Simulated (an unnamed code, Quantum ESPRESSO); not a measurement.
# Mode couplings of Pb (Fm-3m) in a second program, part 3 of 4

Each step names its level of theory.

So far, highest frequency, solved or plainly interpolated (cm⁻¹): step 4 (phonons and couplings with ph.x: Fermi–Dirac smearing of …) 66.0. The relaxed cell has a = 5.031 Å (conventional setting).

### 5. Deformation potentials: PseudoDojo files, cutoff 761.919 eV, Fermi–Dirac smearing of 0.1 eV

The exported deformation potentials allow the same Gaussian double-delta sums that other programs print.

This step: DFT PBE, scalar-relativistic, plane waves, PseudoDojo norm-conserving pseudopotentials (unnamed code).

input.yaml

```yaml
crystal:
  lattice:
    - [0.0, 2.5154748451, 2.5154748451]
    - [2.5154748451, 0.0, 2.5154748451]
    - [2.5154748451, 2.5154748451, 0.0]
  atoms:
    - { symbol: Pb, position: [0.0, 0.0, 0.0] }
kpoints:
  mp_grid: { grid: [8, 8, 8] }
hamiltonian:
  xc: pbe
  pseudopotentials: { kind: nc, accuracy: standard }
scf:
  occupations: { method: fermi_dirac, width: 0.1 }
  n_extra_bands: 10
output:
  eigenvalues: true
basis:
  ecutwfc: 761.919
phonons:
  method: dfpt
  qmesh: [2, 2, 2]
  temperatures: { t_max: 1000, t_step: 50 }
  qpath:
    path:
      - [[0.0, 0.0, 0.0], [0.5, 0.0, 0.5], [0.625, 0.25, 0.625]]
      - [[0.375, 0.375, 0.75], [0.0, 0.0, 0.0], [0.5, 0.5, 0.5], [0.5, 0.25, 0.75], [0.5, 0.0, 0.5]]
    npoints: 10
  electron_phonon_deformation_potentials: { window_half_width: 2.5 }
```

Started as:

```bash
dft run input.yaml --threads 4 --pin off --max-ram 8192MiB --backend cpu --events-out ev --progress --plain --runs-dir out
```

Numbers of over 12 decimals in the logs are rounded to 6 here.

The program printed:

```text
Warning: basis.ecutwfc = 761.919 eV is below the records' recommended 850 eV, and the density's cutoff is lower with it unless basis.ecutrho_ratio is high enough to keep the records' density cutoff: compare with a run at a higher cutoff
[...]
Crystal: 1 atoms, lattice volume = 31.834 Å³
Basis set: ecut = 761.919 eV, 1471 PW (Γ), exchange–correlation on 72×72×72 points (8 copies of the dense FFT grid, shifted against one another)
Bands: 17, of which v1, the nominal top of the filled ones, is band 7 counted from 1 (6 counted from 0)
Symmetry: 48 space group operations
k-points: 29 of 512
[...]
SCF iter   1: F=—  HF=-1901.698458 eV  |F-HF|=—  |Δ(HF+E_count)|=         —  Δρ=7.84e-3  dr2=3.11e-2  ethr=3.10e-3  ⟨swp⟩=5.4  Hψ=2742  notcnv=0  defer=30
[...]
SCF iter   7: F=-1901.688317 eV  HF=-1901.688317 eV  |F-HF|=6.82e-13  |Δ(HF+E_count)|=  5.25e-11  Δρ=5.30e-8  dr2=3.34e-13  ethr=1.00e-12  ⟨swp⟩=11.0  Hψ=2452  notcnv=0
SCF 1 converged in 7 iterations: F = -1901.688317 eV  dr2 = 3.34e-13
NSCF: frozen V_eff on 29 k-points
[...]
DFPT response loops at q = (0, 0, 0) (fractional): preconditioner auto → Kerker (q_TF=auto, 2.379 Å⁻¹) (partly filled bands, converged f_vac=0.000); β = 1.00, the filter's whole step (`scf.mixing.beta` (0.50) is not read by the response loops under this deck's `scf.mixing.preconditioner`; to damp them name `kerker` or `kerker_dos`, under which they read `scf.mixing.beta`, and type it under 1.00, their step now; both keys bind the ground state too); Anderson in place of MSR1; while a model of the screening serves, it and β = 1 on shorter waves in the place of filter and β
[...]
SCF converged after 7 iterations
Free energy (F): -1901.688317 eV
[...]
Internal energy: -1901.674976 eV  (E = F + TS)
E sigma→0 (E₀):  -1901.681647 eV
Entropy (-TS):   -0.013341 eV (-13.341 meV/atom)
Fermi energy:    10.660117 eV
[...]
--- Band table (eV; the first three rows and the last of 29) ---
  k-point 0: bands = [... 3 lower, -6.2354, -6.2354, -0.7359, 17.7215, 17.7215, 17.7215, 20.4280, 21.4184, ... 6 higher]
  k-point 1: bands = [... 3 lower, -6.2347, -6.2347, -0.4508, 15.0567, 17.3949, 17.3949, 19.8825, 22.6863, ... 6 higher]
  k-point 2: bands = [... 3 lower, -6.2039, -6.2039, 0.3947, 11.3751, 16.7485, 16.7485, 19.4669, 21.9706, ... 6 higher]
  k-point 28: bands = [... 3 lower, -6.1936, -6.0882, 4.0000, 9.4203, 9.4203, 11.0031, 21.1661, 22.5873, ... 6 higher]
--- Phonons (Γ-DFPT): 1 representative perturbation + reference (Σ response iterations 2) ---
  ASR residual: 6.154e-5 → 0.000e0 eV/Å²; symmetrization residual: 1.355e-20 eV/Å²
  ASR residual per site (eV/Å²): 6.15e-5
  Γ frequencies (cm⁻¹): 0.00 0.00 0.00
--- Phonons (arbitrary-q DFPT): 3 irreducible q on the 2×2×2 mesh ---
  q = [0.0000, 0.0000, 0.0000] (star 1, of the zone-centre solve; hermiticity 8.72e-25, symmetrization 6.61e-16): -0.00 -0.00 0.00
  q = [0.0000, 0.0000, -0.5000] (star 4, 1 solved perturbation in 125 linear systems a pass and spin channel, the states on 65 of 512 k-point pairs; hermiticity 6.79e-14, symmetrization 3.59e-12): 33.63 33.63 66.34
  q = [0.0000, -0.5000, -0.5000] (star 3, 2 solved perturbations in 118 linear systems a pass and spin channel, the states on 59 of 512 k-point pairs; hermiticity 6.67e-13, symmetrization 2.00e-12): 48.58 48.58 69.15
  sum rule: each row above includes the acoustic sum rule's correction from the zone centre's row sums; it moved no ω² by more than (0.28 cm⁻¹)²
  mesh force constants: q→R imaginary residual 0.00e0; ASR residual 6.154e-5 → 0.000e0 eV/Å²; symmetrization residual 1.998e-15 eV/Å²
  interpolated dispersion: 62 rows × 3 modes
  density of states and harmonic sums: on the 22×22×22 q-mesh, interpolated from the force constants of a 2×2×2 supercell (no non-analytic term)
  largest difference from the sums on the solved wave vectors: F 1.04e-1 eV, S 1.36e-4 and C_V 3.23e-5 eV/K
  zero-point energy: 0.008597 eV/cell   skipped modes (ω ≤ 0): 3   left out of the sums: 9.39e-5 of the cell's modes: C_V's classical limit lies that fraction below 3 k_B per atom; for a crystal, a wire or a layer, F and S can be off by more, and a phonons.interpolated_qmesh denser along its periods is the remedy for the sampling
Electron–phonon deformation potentials of 2 wavevectors written to <dir>
```

The job ended after 7.4 s (4 threads of Arm Neoverse V2, shared host; peak memory 1.1 GiB; 25 s of CPU time).

The column dr2 measures how far the density is from self-consistency, as an energy; F and HF (Harris–Foulkes) agree once it is small.

Numbers from this step:

| Item | Value |
| --- | --- |
| zero point energy | 0.008597 eV/cell |
| share of imaginary modes in the plain interpolation between solved wavevectors | 0 |
| highest frequency, solved or plainly interpolated | 69.2 cm⁻¹ |
| Debye temperature (second moment) | 89 K |

Allen's double-delta sum on the run's k mesh, delta = exp(-(x/sigma)^2)/(sigma sqrt(pi)); at the zone centre the sum is no linewidth. Double-delta sums:

| q1 | q2 | q3 | star | mode | omega (meV) | lambda_q, sigma 0.05 eV | lambda_q, sigma 0.1 eV | lambda_q, sigma 0.2 eV | lambda_q, sigma 0.3 eV | lambda_q, sigma 0.4 eV | half width at sigma 0.2 (meV) | <D²> at sigma 0.2 ((eV/Å)²) | nesting at sigma 0.2 (1/eV²) |
| --- | --- | --- | --- | --- | --- | --- | --- | --- | --- | --- | --- | --- | --- |
| 0 | 0 | -0.5 | 4 | 1 | 4.169 | 0.008184 | 0.06318 | 0.5325 | 0.4934 | 0.4509 | 0.004969 | 1.057 | 0.07416 |
| 0 | 0 | -0.5 | 4 | 2 | 4.169 | 0.008184 | 0.06318 | 0.5325 | 0.4934 | 0.4509 | 0.004969 | 1.057 | 0.07416 |
| 0 | 0 | -0.5 | 4 | 3 | 8.225 | 0.01522 | 0.06169 | 0.3752 | 0.6352 | 0.6584 | 0.01363 | 2.9 | 0.07416 |
| 0 | -0.5 | -0.5 | 3 | 1 | 6.024 | 2.20e-13 | 3.76e-4 | 0.02169 | 0.07346 | 0.1468 | 4.23e-4 | 0.1627 | 0.04099 |
| 0 | -0.5 | -0.5 | 3 | 2 | 6.024 | 2.20e-13 | 3.76e-4 | 0.02169 | 0.07346 | 0.1468 | 4.23e-4 | 0.1627 | 0.04099 |
| 0 | -0.5 | -0.5 | 3 | 3 | 8.574 | 2.54e-10 | 0.01248 | 0.506 | 0.5554 | 0.4967 | 0.01997 | 7.687 | 0.04099 |

Mean over the q mesh without its centre; few wavevectors enter, so none of the widths can be taken as converged. Coupling constant λ, lambda against Gaussian width:

```csv
Gaussian width (eV),"coupling constant λ, lambda"
0.050,0.0181
0.100,0.113
0.200,1.06
0.300,1.23
0.400,1.23
```

Among the solved wavevectors the lowest mode, translations apart, is 33.6 cm⁻¹, so these are real on this k mesh.

### 6. Ground state with pw.x

ph.x needs a tightly converged ground state on the same k mesh; the cell is that of the step before.

This step: DFT PBE, scalar-relativistic, plane waves, PseudoDojo norm-conserving pseudopotentials (Quantum ESPRESSO 7.5).

pw.in

```
&CONTROL
  calculation = 'scf'
  prefix      = 'x'
  outdir      = './tmp'
  pseudo_dir  = './pseudo'
  tprnfor     = .true.
  tstress     = .true.
/
&SYSTEM
  ibrav       = 0
  nat         = 1
  ntyp        = 1
  ecutwfc     = 56.0
  ecutrho     = 224.0
  occupations = 'smearing'
  smearing    = 'fd'
  degauss     = 0.00734986
  nbnd        = 14
/
&ELECTRONS
  conv_thr    = 1.0d-11
  mixing_beta = 0.5
/
ATOMIC_SPECIES
 Pb    207.2000  Pb.upf
CELL_PARAMETERS angstrom
     0.000000000    2.515474845    2.515474845
     2.515474845    0.000000000    2.515474845
     2.515474845    2.515474845    0.000000000
ATOMIC_POSITIONS crystal
 Pb     0.000000000   0.000000000   0.000000000
K_POINTS automatic
 8 8 8 0 0 0
```

Started as:

```bash
OMP_NUM_THREADS=1 mpirun -n 4 pw.x -nk 4 -in pw.in > pw.x.log
```

The program printed:

```text
[banner, memory and clock lines left out]
Program PWSCF v.7.5

     Message from routine setup:
     using ibrav=0 with symmetry is DISCOURAGED, use correct ibrav instead

     G-vector sticks info

     bravais-lattice index     =            0
     lattice parameter (alat)  =       6.7225  a.u.
     unit-cell volume          =     214.8258 (a.u.)^3
     number of atoms/cell      =            1
     number of atomic types    =            1
     number of electrons       =        14.00
     number of Kohn-Sham states=           14
     kinetic-energy cutoff     =      56.0000  Ry
     charge density cutoff     =     224.0000  Ry
     scf convergence threshold =      1.0E-11
     mixing beta               =       0.5000
     number of iterations used =            8  plain     mixing
     Exchange-correlation= PBE
                           (   1   4   3   4   0   0   0)

     celldm(1)=   6.722547  celldm(2)=   0.000000  celldm(3)=   0.000000
     celldm(4)=   0.000000  celldm(5)=   0.000000  celldm(6)=   0.000000

     crystal axes: (cart. coord. in units of alat)
               a(1) = (   0.000000   0.707107   0.707107 )
               a(2) = (   0.707107   0.000000   0.707107 )
               a(3) = (   0.707107   0.707107   0.000000 )

     reciprocal axes: (cart. coord. in units 2 pi/alat)
               b(1) = ( -0.707107  0.707107  0.707107 )
               b(2) = (  0.707107 -0.707107  0.707107 )
               b(3) = (  0.707107  0.707107 -0.707107 )

     PseudoPot. # 1 for Pb read from file:
     ./pseudo/Pb.upf
     Pseudo is Norm-conserving + core correction, Zval = 14.0
     Using radial grid of 1678 points,  6 beta functions with:
                l(1) =   0
                l(2) =   0
                l(3) =   1
                l(4) =   1
                l(5) =   2
                l(6) =   2

     atomic species   valence    mass     pseudopotential
     Pb               14.00   207.20000     Pb( 1.00)

     48 Sym. Ops., with inversion, found

   Cartesian axes

     site n.     atom                  positions (alat units)
         1        Pb     tau(   1) = (   0.0000000   0.0000000   0.0000000  )

     number of k points=    29  Fermi-Dirac smearing, width (Ry)=  0.0073
                       cart. coord. in units 2pi/alat
        k(    1) = (   0.0000000   0.0000000   0.0000000), wk =   0.0039062
        k(    2) = (   0.0883883   0.0883883  -0.0883883), wk =   0.0312500
        k(    3) = (   0.1767767   0.1767767  -0.1767767), wk =   0.0312500
        k(    4) = (   0.2651650   0.2651650  -0.2651650), wk =   0.0312500
        k(    5) = (  -0.3535534  -0.3535534   0.3535534), wk =   0.0156250
        k(    6) = (   0.1767767   0.0000000   0.0000000), wk =   0.0234375
        k(    7) = (   0.2651650   0.0883883  -0.0883883), wk =   0.0937500
        k(    8) = (   0.3535534   0.1767767  -0.1767767), wk =   0.0937500
        k(    9) = (  -0.2651650  -0.4419417   0.4419417), wk =   0.0937500
        k(   10) = (  -0.1767767  -0.3535534   0.3535534), wk =   0.0937500
        k(   11) = (  -0.0883883  -0.2651650   0.2651650), wk =   0.0937500
        k(   12) = (   0.0000000  -0.1767767   0.1767767), wk =   0.0468750
        k(   13) = (   0.3535534   0.0000000   0.0000000), wk =   0.0234375
        k(   14) = (   0.4419417   0.0883883  -0.0883883), wk =   0.0937500
        k(   15) = (  -0.1767767  -0.5303301   0.5303301), wk =   0.0937500
        k(   16) = (  -0.0883883  -0.4419417   0.4419417), wk =   0.0937500
[...]
k(   22) = (   0.3535534   0.1767767   0.0000000), wk =   0.0937500
        k(   23) = (  -0.2651650  -0.4419417   0.6187184), wk =   0.1875000
        k(   24) = (  -0.1767767  -0.3535534   0.5303301), wk =   0.0937500
        k(   25) = (  -0.1767767  -0.5303301   0.7071068), wk =   0.0937500
        k(   26) = (  -0.0883883  -0.4419417   0.6187184), wk =   0.1875000
        k(   27) = (   0.0000000  -0.3535534   0.5303301), wk =   0.0937500
        k(   28) = (  -0.7071068   0.1767767  -0.0000000), wk =   0.0468750
        k(   29) = (  -0.7071068   0.3535534   0.0000000), wk =   0.0234375

     Dense  grid:    12051 G-vectors     FFT dimensions: (  36,  36,  36)

     Initial potential from superposition of free atoms

     starting charge      13.9979, renormalised to      14.0000
     Starting wfcs are    9 randomized atomic wfcs +    5 random wfcs

     Self-consistent Calculation

     iteration #  1     ecut=    56.00 Ry     beta= 0.50
     Davidson diagonalization with overlap
     ethr =  1.00E-02,  avg # of iterations =  5.7

     Threshold (ethr) on eigenvalues was too large:
     Diagonalizing with lowered threshold

     Davidson diagonalization with overlap
     c_bands:  1 eigenvalues not converged
     ethr =  1.62E-05,  avg # of iterations =  7.7

     total energy              =    -140.76696359 Ry
     estimated scf accuracy    <       0.00226407 Ry

     iteration #  2     ecut=    56.00 Ry     beta= 0.50
     Davidson diagonalization with overlap
     ethr =  1.62E-05,  avg # of iterations =  1.9

     total energy              =    -140.76725751 Ry
     estimated scf accuracy    <       0.00017210 Ry

     iteration #  3     ecut=    56.00 Ry     beta= 0.50
     Davidson diagonalization with overlap
     ethr =  1.23E-06,  avg # of iterations =  2.2

     total energy              =    -140.76727700 Ry
     estimated scf accuracy    <       0.00002266 Ry

     iteration #  4     ecut=    56.00 Ry     beta= 0.50
     Davidson diagonalization with overlap
     ethr =  1.62E-07,  avg # of iterations =  1.3

     total energy              =    -140.76727827 Ry
     estimated scf accuracy    <       0.00000019 Ry

     iteration #  5     ecut=    56.00 Ry     beta= 0.50
     Davidson diagonalization with overlap
     ethr =  1.32E-09,  avg # of iterations =  3.2

     total energy              =    -140.76727837 Ry
     estimated scf accuracy    <       0.00000003 Ry

     iteration #  6     ecut=    56.00 Ry     beta= 0.50
     Davidson diagonalization with overlap
     ethr =  2.03E-10,  avg # of iterations =  2.0

     total energy              =    -140.76727838 Ry
     estimated scf accuracy    <          2.8E-09 Ry

     iteration #  7     ecut=    56.00 Ry     beta= 0.50
     Davidson diagonalization with overlap
     ethr =  2.04E-11,  avg # of iterations =  1.0

     total energy              =    -140.76727838 Ry
     estimated scf accuracy    <          2.9E-10 Ry

     iteration #  8     ecut=    56.00 Ry     beta= 0.50
     Davidson diagonalization with overlap
     ethr =  2.09E-12,  avg # of iterations =  2.0

     total energy              =    -140.76727838 Ry
     estimated scf accuracy    <          5.7E-11 Ry

     iteration #  9     ecut=    56.00 Ry     beta= 0.50
     Davidson diagonalization with overlap
     ethr =  4.05E-13,  avg # of iterations =  1.7

     End of self-consistent calculation

          k = 0.0000 0.0000 0.0000 (  1471 PWs)   bands (ev):

    -6.3662  -6.3662  -6.3662  -6.2469  -6.2469  -0.7498  17.7300  17.7300
    17.7300  20.7082  21.3902  22.8218  22.8218  22.8218

          k = 0.0884 0.0884-0.0884 (  1501 PWs)   bands (ev):

    -6.3664  -6.3490  -6.3490  -6.2462  -6.2462  -0.4644  15.0518  17.3963
    17.3963  20.0400  22.7350  23.4070  23.4070  24.0154

          k = 0.1768 0.1768-0.1768 (  1525 PWs)   bands (ev):

    -6.3707  -6.3357  -6.3357  -6.2155  -6.2155   0.3814  11.3648  16.7485
    16.7485  19.5537  22.1660  22.8095  22.8095  24.9847

          k = 0.2652 0.2652-0.2652 (  1510 PWs)   bands (ev):

    -6.3798  -6.3488  -6.3488  -6.1571  -6.1571   1.6726   8.2568  16.2179
    16.2179  19.4936  20.8120  21.9125  21.9125  27.4706

          k =-0.3536-0.3536 0.3536 (  1502 PWs)   bands (ev):

    -6.3848  -6.3568  -6.3568  -6.1299  -6.1299   2.5958   6.7168  16.0183
    16.0183  19.7185  20.1182  21.6063  21.6063  28.9349

          k = 0.1768 0.0000 0.0000 (  1503 PWs)   bands (ev):

    -6.3866  -6.3291  -6.3291  -6.2686  -6.2314  -0.3694  15.7357  16.4168
    16.4168  19.4950  21.6746  24.1905  24.6466  24.6466

          k = 0.2652 0.0884-0.0884 (  1515 PWs)   bands (ev):

    -6.3942  -6.3134  -6.3019  -6.2652  -6.2024   0.2905  12.6139  15.5665
    15.9169  19.4905  20.6622  23.7182  24.9885  25.0136

          k = 0.3536 0.1768-0.1768 (  1497 PWs)   bands (ev):

    -6.3891  -6.3331  -6.3093  -6.2146  -6.1495   1.4500   9.3874  14.9622
    15.1432  18.8222  21.9550  23.6967  23.6971  24.1425

          k =-0.2652-0.4419 0.4419 (  1518 PWs)   bands (ev):

    -6.3823  -6.3452  -6.3236  -6.1684  -6.1280   2.6568   7.2053  14.1229
    15.2596  18.6941  21.6834  22.7787  24.0171  26.2287

          k =-0.1768-0.3536 0.3536 (  1517 PWs)   bands (ev):

    -6.3674  -6.3503  -6.3249  -6.1626  -6.1535   2.3212   7.7462  13.7108
    15.9182  19.1865  21.2498  22.3353  24.6556  26.9630

          k =-0.0884-0.2652 0.2652 (  1520 PWs)   bands (ev):

    -6.3626  -6.3392  -6.3120  -6.2328  -6.1768   1.0165  10.3982  13.8669
    16.9417  20.2592  21.1120  22.3973  24.2778  24.6366

          k = 0.0000-0.1768 0.1768 (  1512 PWs)   bands (ev):

    -6.3692  -6.3300  -6.3244  -6.2646  -6.2172   0.0086  13.4286  14.9335
    17.7267  20.7861  21.9309  22.6326  23.0351  23.2509

          k = 0.3536 0.0000 0.0000 (  1491 PWs)   bands (ev):

    -6.4357  -6.3281  -6.2370  -6.2370  -6.1937   0.7587  12.7015  14.5032
    14.5032  18.2073  18.3026  27.2706  27.2706  28.1890

          k = 0.4419 0.0884-0.0884 (  1519 PWs)   bands (ev):

    -6.4413  -6.3527  -6.2268  -6.1986  -6.1458   1.7388  10.4522  13.1661
    13.9334  17.5293  19.2948  26.1753  26.4233  27.8888

          k =-0.1768-0.5303 0.5303 (  1527 PWs)   bands (ev):

    -6.4214  -6.3321  -6.2426  -6.1995  -6.1227   2.9405   8.3500  11.6770
    13.9825  17.4303  22.0863  24.9191  25.2879  27.9637

          k =-0.0884-0.4419 0.4419 (  1523 PWs)   bands (ev):

    -6.3966  -6.2884  -6.2545  -6.2177  -6.1592   3.1804   8.0730  10.7980
    14.6599  17.8614  24.0657  24.5617  25.5635  26.9571

          k = 0.0000-0.3536 0.3536 (  1522 PWs)   bands (ev):

[...]
k = 0.5303-0.0000 0.0000 (  1524 PWs)   bands (ev):

[...]
k =-0.0884-0.6187 0.6187 (  1526 PWs)   bands (ev):

[...]
k = 0.0000-0.5303 0.5303 (  1528 PWs)   bands (ev):

[...]
k =-0.7071 0.0000 0.0000 (  1524 PWs)   bands (ev):

[...]
k = 0.3536 0.1768 0.0000 (  1520 PWs)   bands (ev):

    -6.3965  -6.3276  -6.2745  -6.2408  -6.1715   1.1138  11.2113  13.0467
[...]
k =-0.2652-0.4419 0.6187 (  1521 PWs)   bands (ev):

    -6.3747  -6.3447  -6.2732  -6.2045  -6.1496   2.3291   8.9008  12.1328
[...]
k =-0.1768-0.3536 0.5303 (  1530 PWs)   bands (ev):

    -6.3677  -6.3483  -6.2603  -6.2087  -6.1358   3.1441   7.5884  12.0138
[...]
k =-0.1768-0.5303 0.7071 (  1527 PWs)   bands (ev):

    -6.4341  -6.3708  -6.2229  -6.1457  -6.1423   2.7664   9.3149  11.7755
    12.6820  18.4326  19.3951  24.7543  29.2828  29.7254

          k =-0.0884-0.4419 0.6187 (  1522 PWs)   bands (ev):

    -6.3991  -6.3383  -6.2430  -6.1925  -6.1189   3.6540   8.5544  10.2715
    12.3408  18.9876  21.9977  23.7044  26.2715  29.0192

          k = 0.0000-0.3536 0.5303 (  1525 PWs)   bands (ev):

    -6.3735  -6.3080  -6.2716  -6.2067  -6.1449   3.3555   8.9553   9.8595
    13.0778  19.5859  23.0261  23.0386  25.6603  28.1943

          k =-0.7071 0.1768-0.0000 (  1532 PWs)   bands (ev):

    -6.4500  -6.3948  -6.1672  -6.1642  -6.0999   3.9388   8.0777  11.3306
    11.6524  18.0514  19.1119  26.8998  27.1852  30.7546

          k =-0.7071 0.3536 0.0000 (  1540 PWs)   bands (ev):

    -6.3526  -6.3119  -6.3119  -6.2051  -6.0999   3.9888   9.4097   9.4097
    10.9919  21.1793  22.7272  22.7272  23.2907  31.6300

     the Fermi energy is    10.6494 ev

!    total energy              =    -140.76727838 Ry
     estimated scf accuracy    <          2.2E-12 Ry
     smearing contrib. (-TS)   =      -0.00098035 Ry
     internal energy E=F+TS    =    -140.76629803 Ry

     The total energy is F=E-TS. E is the sum of the following terms:
     one-electron contribution =     -32.30020062 Ry
     hartree contribution      =      26.02322465 Ry
     xc contribution           =     -39.96719072 Ry
     ewald contribution        =     -94.52213134 Ry

     convergence has been achieved in   9 iterations

     Forces acting on atoms (cartesian axes, Ry/au):

     atom    1 type  1   force =     0.00000000    0.00000000    0.00000000

     Total force =     0.000000     Total SCF correction =     0.000000

     Computing stress (Cartesian axis) and pressure

          total   stress  (Ry/bohr**3)                   (kbar)     P=        2.15
   0.00001462   0.00000000   0.00000000            2.15        0.00        0.00
   0.00000000   0.00001462   0.00000000            0.00        2.15        0.00
   0.00000000   0.00000000   0.00001462            0.00        0.00        2.15

     XML data file, charge density, pseudopotentials, collected wavefunctions
```

Numbers from this step:

| Item | Value |
| --- | --- |
| pressure | 0.215 GPa |

With these potentials, mesh and smearing the cell is at 0.21 GPa.

[end of part 3 of 4]

[Logs are printed without paths, hosts, clocks, repeated set-up lines and the standing remarks that a program may print on its own settings, such as how far it seeks lower states.]

[Hosts, paths, dates, database ids (printed as entryN), source tags and the programs' standing remarks are cut or masked in the printed files.]
